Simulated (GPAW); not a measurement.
**STM contrast on 1T-NiI2 monolayer**

What would a tunnelling microscope show on 1T-NiI2 monolayer?

Main program and level: GPAW 26.7.0; GPAW, PAW setups; layer in a repeated cell with vacuum, relaxation of atoms and in-plane cell, in the first sound run; inputs show where later runs differ.

## (1) The starting structure

The cell holds 3 atoms: 2 I and 1 Ni. Its edges and angles: a = 3.970 Å, b = 3.970 Å, c = 18.403 Å, α = 90.0°, β = 90.0°, γ = 120.0°. Vacuum lies along c.

## (2) Relaxing the atoms

The atoms are relaxed first, since the surface dipole, and with it the work function, follows the positions of the outer layers.

The input, run.py:

```python
import json
import numpy as np
from ase import Atoms
from ase.filters import FrechetCellFilter
from ase.optimize import BFGS
from gpaw import GPAW, PW

slab = Atoms(
    ['I', 'Ni', 'I'],
    positions=[
        [1.98500, 1.14604, 8.00000],
        [0.00000, 0.00000, 9.20171],
        [-0.00000, 2.29208, 10.40342]],
    cell=[[3.97, 0.0, 0.0], [-1.985, 3.43812, 0.0], [0.0, 0.0, 18.4034]],
    pbc=[True, True, True],
    magmoms=[0.0, 2.0, 0.0])

slab.calc = GPAW(mode=PW(600), xc='PBE', kpts={'size': (9, 9, 1), 'gamma': True},
                 occupations={'name': 'fermi-dirac', 'width': 0.05}, nbands='160%',
                 convergence={'density': 1e-05}, maxiter=200,
                 symmetry={'tolerance': 1e-3}, txt='slab.txt')
result = {}
# The in-plane cell is free; stress needs a cell that repeats along all three vectors
path = []
opt = BFGS(FrechetCellFilter(slab, mask=[1, 1, 0, 0, 0, 1]), maxstep=0.2)
opt.attach(lambda: path.append((slab.get_potential_energy(), slab.positions.tolist(), slab.get_forces().tolist())))
result['relaxed'] = bool(opt.run(fmax=0.02, steps=45))
result['path'] = path
result['cell'] = slab.cell.tolist()
print('in-plane lattice', slab.cell.cellpar().round(4)[[0, 1, 5]])
energy = slab.get_potential_energy()
fermi = slab.calc.get_fermi_level()
v = slab.calc.get_electrostatic_potential().mean((0, 1)) - fermi
n = slab.calc.get_pseudo_density().mean((0, 1))
L = slab.cell[2, 2]
z = np.arange(len(v)) * L / len(v)
low, high = slab.positions[:, 2].min(), slab.positions[:, 2].max()
below, above = np.interp([low - 5.8, high + 5.8], z, v)
slopes = [np.interp(x, z, np.gradient(v, z)) for x in (low - 5.8, high + 5.8)]
eps = np.array([[slab.calc.get_eigenvalues(k, s) for k in range(len(slab.calc.get_ibz_k_points()))]
                for s in range(slab.calc.get_number_of_spins())]) - fermi
top, bottom = eps[eps < 0].max(), eps[eps > 0].min()
dipole = slab.get_dipole_moment()[2]
print(f'energy {energy:.4f} eV, Fermi level {fermi:.4f} eV, dipole {dipole:.5f} e A')
print(f'potential 5.8 A off the faces, from the Fermi level: lower {below:.4f} eV, upper {above:.4f} eV')
print(f'slope of the potential there: lower {slopes[0]:.5f}, upper {slopes[1]:.5f} eV/A')
print(f'nearest levels on the mesh: {top:.4f} and {bottom:.4f} eV')
print('magnetic moment', round(slab.get_magnetic_moment(), 3))
result.update(energy=energy, fermi=fermi, dipole=dipole, below=below, above=above, slopes=slopes, edges=[top, bottom],
              z=z.tolist(), v=v.tolist(), n=n.tolist(), positions=slab.positions.tolist(),
              forces=slab.get_forces(apply_constraint=False).tolist(), moments=slab.get_magnetic_moments().tolist())
json.dump(result, open('result.json', 'w'))
```

Launch:

```
$ OMP_NUM_THREADS=1 OPENBLAS_NUM_THREADS=1 python run.py
```

What it wrote:

```text
Step          Energy          fmax
BFGS:    0       -9.790235        2.903780
BFGS:    1      -10.063413        2.267534
BFGS:    2      -10.503655        0.696376
BFGS:    3      -10.543665        0.340281
BFGS:    4      -10.555611        0.419755
BFGS:    5      -10.567088        0.434129
BFGS:    6      -10.585725        0.357664
BFGS:    7      -10.600206        0.184712
BFGS:    8      -10.606041        0.073689
BFGS:    9      -10.606863        0.009214
in-plane lattice [  3.9699   3.9699 120.    ]
energy -10.6065 eV, Fermi level -1.6484 eV, dipole 0.00041 e A
potential 5.8 A off the faces, from the Fermi level: lower 5.0838 eV, upper 5.0832 eV
slope of the potential there: lower 0.00013, upper 0.00021 eV/A
nearest levels on the mesh: -0.1809 and 0.2484 eV
magnetic moment 1.997
```

Elapsed: 20 min, on 1 thread of Intel Xeon 6975P-C (Granite Rapids), shared host; peak memory 0.79 GiB.

This step gave:

| Quantity | Value |
| --- | --- |
| dipole along the normal | 4.08e-4 e·Å |
| levels nearest the Fermi level on the mesh | -0.1809, 0.2484 eV from the Fermi level |
| site moments | 0.1983, 1.287, 0.1983 μB |
| sum of the site moments | 1.684 μB |

Electrostatic potential energy of an electron (without an applied field's), less the Fermi level, planar mean against z:

| z (Å) | electrostatic potential energy of an electron (without an applied field's), less the Fermi level, planar mean (eV) |
| --- | --- |
| 0.0 | 5.08 |
| 0.5 | 5.08 |
| 1.0 | 5.08 |
| 1.5 | 5.08 |
| 2.0 | 5.08 |
| 2.5 | 5.08 |
| 3.0 | 5.08 |
| 3.5 | 5.08 |
| 4.0 | 5.08 |
| 4.5 | 5.08 |
| 5.0 | 5.06 |
| 5.5 | 4.99 |
| 6.0 | 4.66 |
| 6.5 | 3.29 |
| 7.0 | -2.13 |
| 7.5 | -14.2 |
| 8.0 | -11.8 |
| 8.5 | -3.18 |
| 9.0 | -5.17 |
| 9.5 | -4.45 |
| 10.0 | -3.95 |
| 10.5 | -13.9 |
| 11.0 | -12.0 |
| 11.5 | -0.513 |
| 12.0 | 3.73 |
| 12.5 | 4.77 |
| 13.0 | 5.01 |
| 13.5 | 5.07 |
| 14.0 | 5.08 |
| 14.5 | 5.08 |
| 15.0 | 5.08 |
| 15.5 | 5.08 |
| 16.0 | 5.08 |
| 16.5 | 5.08 |
| 17.0 | 5.08 |
| 17.5 | 5.08 |
| 18.0 | 5.08 |

Table of pseudo valence density, planar mean by z:

z (Å), pseudo valence density, planar mean (e/Å³) and a bar from the least value:
```
     0.00       0.00 
     0.53       0.00 
     1.05       0.00 
     1.40       0.00 
     1.93       0.00 
     2.45       0.00 
     2.98       0.00 
     3.51       0.00 
     3.86       0.00 
     4.38       0.00 
     4.91       0.00 
     5.43       0.00 
     5.96       0.02 
     6.49       0.08 ##
     6.84       0.18 ####
     7.36       0.25 #####
     7.89       0.21 ####
     8.41       0.34 #######
     8.94       1.04 #####################
     9.29       1.50 ##############################
     9.82       0.37 #######
    10.34       0.31 ######
    10.87       0.17 ###
    11.39       0.24 #####
    11.74       0.12 ##
    12.27       0.03 #
    12.79       0.01 
    13.32       0.00 
    13.85       0.00 
    14.37       0.00 
    14.72       0.00 
    15.25       0.00 
    15.77       0.00 
    16.30       0.00 
    16.83       0.00 
    17.18       0.00 
    17.70       0.00 
    18.23       0.00
```

Site moment by atom:

| atom | site moment (μB) |
| --- | --- |
| I1 | 0.20 |
| Ni2 | 1.29 |
| I3 | 0.20 |

The relaxation lowered the energy of the cell by 0.819 eV (energies extrapolated to zero smearing; the optimiser's log prints free energies). The largest force left on a free atom is 0.0092 eV/Å.

## (3) The slab's potential

With the geometry fixed, the planar mean of the potential gives the vacuum level on each side.

This step: GPAW, PAW setups; slab in vacuum (GPAW 26.7.0).

The cell differs from the one that the last finished run ended in (c 18.403 → 19.033 Å).

The input, run.py:

```python
import json
import numpy as np
from ase import Atoms
from ase.dft.stm import STM
from gpaw import GPAW, PW

slab = Atoms(
    ['I', 'Ni', 'I'],
    positions=[
        [1.98494, 1.14601, 8.00000],
        [-0.00000, 0.00000, 9.51644],
        [0.00000, 2.29201, 11.03289]],
    cell=[[3.96988, -0.0, 0.0], [-1.98494, 3.43802, 0.0], [0.0, 0.0, 19.0329]],
    pbc=[True, True, False],
    magmoms=[0.0, 2.0, 0.0])

slab.calc = GPAW(mode=PW(400), xc='PBE', kpts={'size': (9, 9, 1), 'gamma': True},
                 occupations={'name': 'fermi-dirac', 'width': 0.05}, nbands='160%',
                 convergence={'density': 1e-05}, maxiter=200,
                 poissonsolver={'dipolelayer': 'xy'},
                 symmetry={'tolerance': 1e-3}, txt='slab.txt')
result = {}
energy = slab.get_potential_energy()
fermi = slab.calc.get_fermi_level()
v = slab.calc.get_electrostatic_potential().mean((0, 1)) - fermi
n = slab.calc.get_pseudo_density().mean((0, 1))
L = slab.cell[2, 2]
z = np.arange(len(v)) * L / len(v)
low, high = slab.positions[:, 2].min(), slab.positions[:, 2].max()
below, above = np.interp([low - 5.8, high + 5.8], z, v)
slopes = [np.interp(x, z, np.gradient(v, z)) for x in (low - 5.8, high + 5.8)]
eps = np.array([[slab.calc.get_eigenvalues(k, s) for k in range(len(slab.calc.get_ibz_k_points()))]
                for s in range(slab.calc.get_number_of_spins())]) - fermi
top, bottom = eps[eps < 0].max(), eps[eps > 0].min()
dipole = slab.get_dipole_moment()[2]
print(f'energy {energy:.4f} eV, Fermi level {fermi:.4f} eV, dipole {dipole:.5f} e A')
print(f'potential 5.8 A off the faces, from the Fermi level: lower {below:.4f} eV, upper {above:.4f} eV')
print(f'slope of the potential there: lower {slopes[0]:.5f}, upper {slopes[1]:.5f} eV/A')
print(f'nearest levels on the mesh: {top:.4f} and {bottom:.4f} eV')
print('magnetic moment', round(slab.get_magnetic_moment(), 3))
result.update(energy=energy, fermi=fermi, dipole=dipole, below=below, above=above, slopes=slopes, edges=[top, bottom],
              z=z.tolist(), v=v.tolist(), n=n.tolist(), positions=slab.positions.tolist(),
              forces=slab.get_forces(apply_constraint=False).tolist(), moments=slab.get_magnetic_moments().tolist())

# Images need the states of the whole zone, up to time reversal
slab.calc = slab.calc.fixed_density(symmetry={'point_group': False}, txt='states.txt', nbands='220%',
                                    convergence={'bands': 'CBM+0.8'})
stm = STM(slab)
result['stm'] = []
for bias in [-0.5, 0.5]:
    height = high + 3.0
    current = stm.get_averaged_current(bias, height)
    x, y, h = stm.scan(bias, current)
    i, f = divmod(height / L * stm.ldos.shape[2], 1)
    I = abs((1 - f) * stm.ldos[:, :, int(i)] + f * stm.ldos[:, :, int(i) + 1])
    print(f'bias {bias} V: mean current at 3.0 A {current:.4e}, corrugation {np.ptp(h):.4f} A')
    result['stm'].append(dict(bias=bias, current=current, h=(h - high).tolist(), I=I.tolist()))
json.dump(result, open('result.json', 'w'))
```

What it wrote:

```text
energy -10.5635 eV, Fermi level -1.7600 eV, dipole 0.00001 e A
potential 5.8 A off the faces, from the Fermi level: lower 5.0808 eV, upper 5.0827 eV
slope of the potential there: lower -0.00005, upper 0.00005 eV/A
nearest levels on the mesh: -0.1812 and 0.2487 eV
magnetic moment 1.997
bias -0.5 V: mean current at 3.0 A 1.0592e-06, corrugation 14.1611 A
bias 0.5 V: mean current at 3.0 A 4.7808e-05, corrugation 0.3275 A
```

The job ended after 3.6 min (1 thread; peak memory 0.57 GiB).

Numbers from this step:

```
dipole along the normal                    : 7.91e-6 e·Å
levels nearest the Fermi level on the mesh : -0.1812, 0.2487 eV from the Fermi level
upper work function                        : 5.083 eV
lower work function                        : 5.081 eV
site moments                               : 0.1982, 1.287, 0.1982 μB
corrugation 0.5                            : 0.3275 Å
upper ionisation energy                    : 5.264 eV
```

The electrostatic potential energy of an electron (without an applied field's), less the Fermi level, planar mean by z:

| z (Å) | electrostatic potential energy of an electron (without an applied field's), less the Fermi level, planar mean (eV) |
| --- | --- |
| 0 | 5.08 |
| 1 | 5.08 |
| 2 | 5.08 |
| 3 | 5.08 |
| 4 | 5.08 |
| 5 | 5.07 |
| 6 | 4.91 |
| 7 | 2.02 |
| 8 | -16.2 |
| 9 | -3.08 |
| 10 | -3.24 |
| 11 | -16.3 |
| 12 | 1.71 |
| 13 | 4.90 |
| 14 | 5.07 |
| 15 | 5.08 |
| 16 | 5.08 |
| 17 | 5.08 |
| 18 | 5.08 |

Table of pseudo valence density, planar mean by z:

z (Å), pseudo valence density, planar mean (e/Å³) and a bar from the least value:
```
     0.00       0.00 
     0.42       0.00 
     1.06       0.00 
     1.48       0.00 
     2.11       0.00 
     2.54       0.00 
     2.96       0.00 
     3.60       0.00 
     4.02       0.00 
     4.65       0.00 
     5.08       0.00 
     5.50       0.00 
     6.13       0.01 
     6.56       0.04 #
     7.19       0.20 #####
     7.61       0.27 #######
     8.04       0.14 ####
     8.67       0.34 ########
     9.09       0.61 ###############
     9.73       1.20 ##############################
    10.15       0.36 #########
    10.79       0.24 ######
    11.21       0.18 #####
    11.63       0.27 #######
    12.27       0.07 ##
    12.69       0.02 #
    13.32       0.00 
    13.75       0.00 
    14.17       0.00 
    14.80       0.00 
    15.23       0.00 
    15.86       0.00 
    16.28       0.00 
    16.71       0.00 
    17.34       0.00 
    17.76       0.00 
    18.40       0.00 
    18.82       0.00
```

Tip height over the top atom over a1 and a2. Sample bias 0.5 V, constant current at the mean current 3.0 Å over the top atom.

Ten even steps from '_' (2.81 Å) to '@' (3.14 Å):
```
____..::--++**############**++--::..____
__..::--++**##%%%%%%%%%%##**++--::..____
..::--++**##%%%%%%%%%%%%##**++--::......
::--++**##%%%%@@@@@@%%%%##**++--::::..::
==++**##%%@@@@@@@@@@@@%%##**++==--::::--
++**##%%%%@@@@@@@@@@%%%%##**++==--::--==
**####%%@@@@@@@@@@@@%%####**++==----==++
**##%%%%@@@@@@@@@@%%%%##**++++==--==++++
####%%%%@@@@@@@@%%%%####**++========++**
####%%%%%%@@%%%%%%####**++++======++++**
######%%%%%%%%######**++++========++++**
**##############****++++==========++++**
****************++++++============++++++
++++++++++++++++++==================++++
==--------==============================
::::::::::--------==============--------
........::::::--====++++++++====--::::::
______....::--==++++++++++++++==--::....
______..::--==++++********++++==--::..__
______..::==++****######****++==::..____
```
Columns: a1 from 0 to 0.95; rows upwards: a2 from 0 to 0.95.

Local density of states summed over the bias window over a1 and a2. Sample bias 0.5 V, constant height 3.0 Å over the top atom.

Ten even steps from '_' (3.21 × 1e-5 arbitrary) to '@' (6.87 × 1e-5 arbitrary):
```
____....::--==++********++==--::....____
____..::--==++**######**++==--::..______
....::--++**####%%%%####**++--::....____
..::--++**##%%%%@@%%%%##**++--::........
::--==**##%%@@@@@@@@%%##**==--::::....::
--==++##%%@@@@@@@@@@%%##++==--::::..::::
==++**##%%@@@@@@@@%%##**++==--::::::::--
++**##%%@@@@@@@@@@%%##**++==--::::::--==
++**##%%%%@@@@%%%%##**++====--::::--====
++**####%%%%%%####**++====----::----====
++****########****++====------------====
++++++******++++++====--------------====
====================----------------====
----------------------------------------
::::::::::::::::::::::--------::::::::::
..........::::::::::----------::::::::::
..____........::::------------::::......
________....::::--==========--::::....__
________..::::--============--::::..____
______..::::--==++++++++++==--::::..____
```
Columns: a1 from 0 to 0.95; rows upwards: a2 from 0 to 0.95.

The layer is gapped, so the Fermi level lies somewhere inside the gap, set by smearing and numerics, and these work functions are no property of the material; the band edges below the vacuum level are. The potential is flat to 4.7e-5 eV/Å where it is read, so the vacuum is wide enough. At -0.5 V the search found no usable constant-current contour near the set height, so the printed corrugation is no image; it is left out.

## (4) A changed run

One more run, with changed settings.

Edit run.py of step 3 so:

```diff
@@ -3,4 +3,4 @@
 from ase import Atoms
-from ase.dft.stm import STM
 from gpaw import GPAW, PW
+from gpaw.external import ConstantElectricField
 
@@ -18,4 +18,5 @@
                  occupations={'name': 'fermi-dirac', 'width': 0.05}, nbands='160%',
-                 convergence={'density': 1e-05}, maxiter=200,
+                 convergence={'density': 1e-05}, maxiter=50,
                  poissonsolver={'dipolelayer': 'xy'},
+                 external=ConstantElectricField(3.0, [0, 0, 1]),
                  symmetry={'tolerance': 1e-3}, txt='slab.txt')
@@ -43,16 +44,2 @@
               forces=slab.get_forces(apply_constraint=False).tolist(), moments=slab.get_magnetic_moments().tolist())
-
-# Images need the states of the whole zone, up to time reversal
-slab.calc = slab.calc.fixed_density(symmetry={'point_group': False}, txt='states.txt', nbands='220%',
-                                    convergence={'bands': 'CBM+0.8'})
-stm = STM(slab)
-result['stm'] = []
-for bias in [-0.5, 0.5]:
-    height = high + 3.0
-    current = stm.get_averaged_current(bias, height)
-    x, y, h = stm.scan(bias, current)
-    i, f = divmod(height / L * stm.ldos.shape[2], 1)
-    I = abs((1 - f) * stm.ldos[:, :, int(i)] + f * stm.ldos[:, :, int(i) + 1])
-    print(f'bias {bias} V: mean current at 3.0 A {current:.4e}, corrugation {np.ptp(h):.4f} A')
-    result['stm'].append(dict(bias=bias, current=current, h=(h - high).tolist(), I=I.tolist()))
 json.dump(result, open('result.json', 'w'))
```

What it wrote:

```text
energy -13.2522 eV, Fermi level -4.9763 eV, dipole 2.11798 e A
potential 5.8 A off the faces, from the Fermi level: lower 24.1141 eV, upper -2.1075 eV
slope of the potential there: lower -1.90401, upper 0.03697 eV/A
nearest levels on the mesh: -0.0371 and 0.0137 eV
magnetic moment 1.818
```

Elapsed: 8.1 min, on 1 thread; peak memory 0.41 GiB.

The run finished. A setting was moved off its sound value on purpose, so it serves as a test and not as the result.

The fault put into the input: a field far too strong (field = 3.0).

The two runs compared:

| quantity | this run | sound run | difference |
| --- | --- | --- | --- |
| dipole along the normal (e·Å) | 2.1180 | 7.912e-6 | 2.12 |
| sum of the site moments (μB) | 1.5380 | 1.6839 | -0.146 |

One result that differs is the dipole along the normal, 2.12 e·Å against 7.9e-6 e·Å.

## (5) Summary of results

- work function, both faces (Fermi level placed in the gap by the smearing): 5.08 eV
- ionisation energy from the upper face (highest filled level on the mesh): 5.26 eV
- electron affinity from the upper face (lowest empty Kohn-Sham level on the mesh): 4.83 eV
- dipole along the normal: 7.9e-6 e Å, near the numerical noise
- corrugation at 0.5 V: 0.328 Å

At 0.5 V the tip height varies by 0.33 Å over the cell. Negative sample bias images filled states, positive bias empty ones. The levels nearest the Fermi level on the mesh lie 0.430 eV apart, so the slab is gapped there: the smearing puts the Fermi level inside the gap, and from either face the ionisation energy is the work function plus 0.18 eV. Both are Kohn-Sham levels on the mesh, and semilocal gaps are too small, so the affinity tends to come out too large and the ionisation energy too small. The images are of Tersoff-Hamann type: an s-wave tip, no tip-sample forces, heights closer than in a microscope. With elements this heavy, spin-orbit coupling can move band edges by tenths of an eV. Biases count from a Fermi level whose place in the gap is arbitrary, so only their reach past the band edges has a meaning. One magnetic start was tried; another order may lie lower. The layer's cell and atoms come from the relaxation; spin-orbit coupling and temperature are left out.

[Logs are printed without paths, hosts, clocks, repeated set-up lines and the standing remarks that a program may print on its own settings, such as how far it seeks lower states.]

[Hosts, paths, dates, database ids (printed as entryN), source tags and the programs' standing remarks are cut or masked in the printed files.]
